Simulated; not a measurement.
**Ab initio dynamics of molten Te (122 atoms)**

The cell holds 122 atoms: 122 Te. Cell: a = 16.485 Å, b = 16.485 Å, c = 16.485 Å, α = 90.0°, β = 90.0°, γ = 90.0°. 122 atoms (122 Te) packed at random in a cube at 5.77 g/cm^3 and pushed apart as soft spheres; a start for melting by ab initio MD, not an equilibrated structure. The density is a measured one.

| Quantity | Value |
| --- | --- |
| method | Kohn-Sham DFT, PBE+D3(BJ), PAW (set soft_2, large core), plane waves |
| program | unnamed code |
| settings of one run | cutoff 420 eV, 1×1×1 k-mesh, Fermi-Dirac occupations, smearing width 0.065 eV, threads 32, repeats 1×1×1 |
| cost | 5 runs, 23 min in all on 1 × NVIDIA GB200 with 32 threads of Arm Neoverse V2, shared host (the runs of this entry) |
| notes | One k-point samples the zone, so gaps and level spacings can miss the band edges. The program’s warnings: datasets by core. Liquid at 750 K: the slope of the later half of the mean square displacement gives diffusion coefficients of about 3.7e-5 cm²/s (Te); over so short a run these are rough. The pressure of a single frame lacks the kinetic term, about 0.28 GPa here. Only the Γ point is sampled, in a cell whose shortest periodic width is 16 Å, which is coarse for a cell with partly filled levels. Spin–orbit coupling is left out, which matters for the levels of the heavy elements. |
| mean temperature, second half (liquid at 750 K) | 748.4 K |
| temperature swing, second half (liquid at 750 K) | 58.19 K |
| mean pressure, second half (liquid at 750 K) | -0.916 GPa |
| slope of the conserved energy against time, by least squares (liquid at 750 K) | 0.0008 meV/atom/ps |
| free energy per atom | -4945.1540 eV/atom |
| pressure | -1.387 GPa |
| r.m.s. force component | 0.3424 eV/Å |
| wall time of the 5 DFT runs | 23 min |

Melting at 1120 K: by the end of the lags followed (0.60 ps), the atoms have a mean square displacement of 1.2 Å², too little over such short lags to show that the memory of the start is lost. Liquid at 750 K: by the end of the lags followed (2.01 ps), the atoms have a mean square displacement of 4.5 Å², still rising in step with time, as in a fluid.

**Ab initio dynamics of molten Be13.9F57.7La0.7Li27.8 (281 atoms)**

The cell holds 281 atoms: 39 Be, 162 F, 2 La and 78 Li. Its edges and angles: a = 15.172 Å, b = 15.172 Å, c = 15.172 Å, α = 90.0°, β = 90.0°, γ = 90.0°. 281 atoms (39 Be, 162 F, 2 La, 78 Li) packed at random in a cube at 2.02 g/cm^3 and pushed apart as soft spheres, cations and anions kept from their own kind; a start for melting by ab initio MD, not an equilibrated structure. The density is a measured one.

- method: Kohn-Sham DFT, PBE, PAW (set soft_2), plane waves (and 1 further level or step)
- program: unnamed code
- settings of one run: cutoff 420 eV, 1×1×1 k-mesh, Fermi-Dirac occupations, smearing width 0.075 eV, threads 32, repeats 1×1×1
- cost: 6 runs, 20 min in all on 1 × NVIDIA GB200 with 32 threads of Arm Neoverse V2, shared host (the runs of this entry)
- notes: One k-point samples the zone, so gaps and level spacings can miss the band edges. The program’s warnings: xc potential rough in thin density. Liquid at 873 K: the slope of the later half of the mean square displacement gives diffusion coefficients of about 5.4e-5 cm²/s (Li); over so short a run these are rough. The highest filled and lowest empty levels differ by 3.51 eV (at Γ alone); a semilocal functional tends to put such gaps too low. In a disordered cell it changes from sample to sample and from frame to frame. The pressure of a single frame lacks the kinetic term, about 0.98 GPa here. No spin–orbit coupling is included, so levels derived from the heavy atoms are approximate.
- mean temperature, second half (liquid at 873 K): 878.2 K
- temperature swing, second half (liquid at 873 K): 47.77 K
- mean pressure, second half (liquid at 873 K): 1.243 GPa
- slope of the conserved energy against time, by least squares (liquid at 873 K): -0.0663 meV/atom/ps
- free energy per atom: -581.5547 eV/atom
- pressure: 0.4481 GPa
- r.m.s. force component: 0.7721 eV/Å
- spacing of highest filled and lowest empty level: 3.509 eV
- wall time of the 6 DFT runs: 20 min

Melting at 1310 K: by the end of the lags followed (0.13 ps), the least mobile element has a mean square displacement of 0.35 Å², too little over such short lags to show that the memory of the start is lost. Melting at 1310 K: the mean temperature of 2025 K lies well off the 1310 K of the input, so the thermostat hasn't yet brought the run to equilibrium.

[Hosts, paths, dates, database ids (printed as entryN), source tags and the programs' standing remarks are cut or masked in the printed files.]
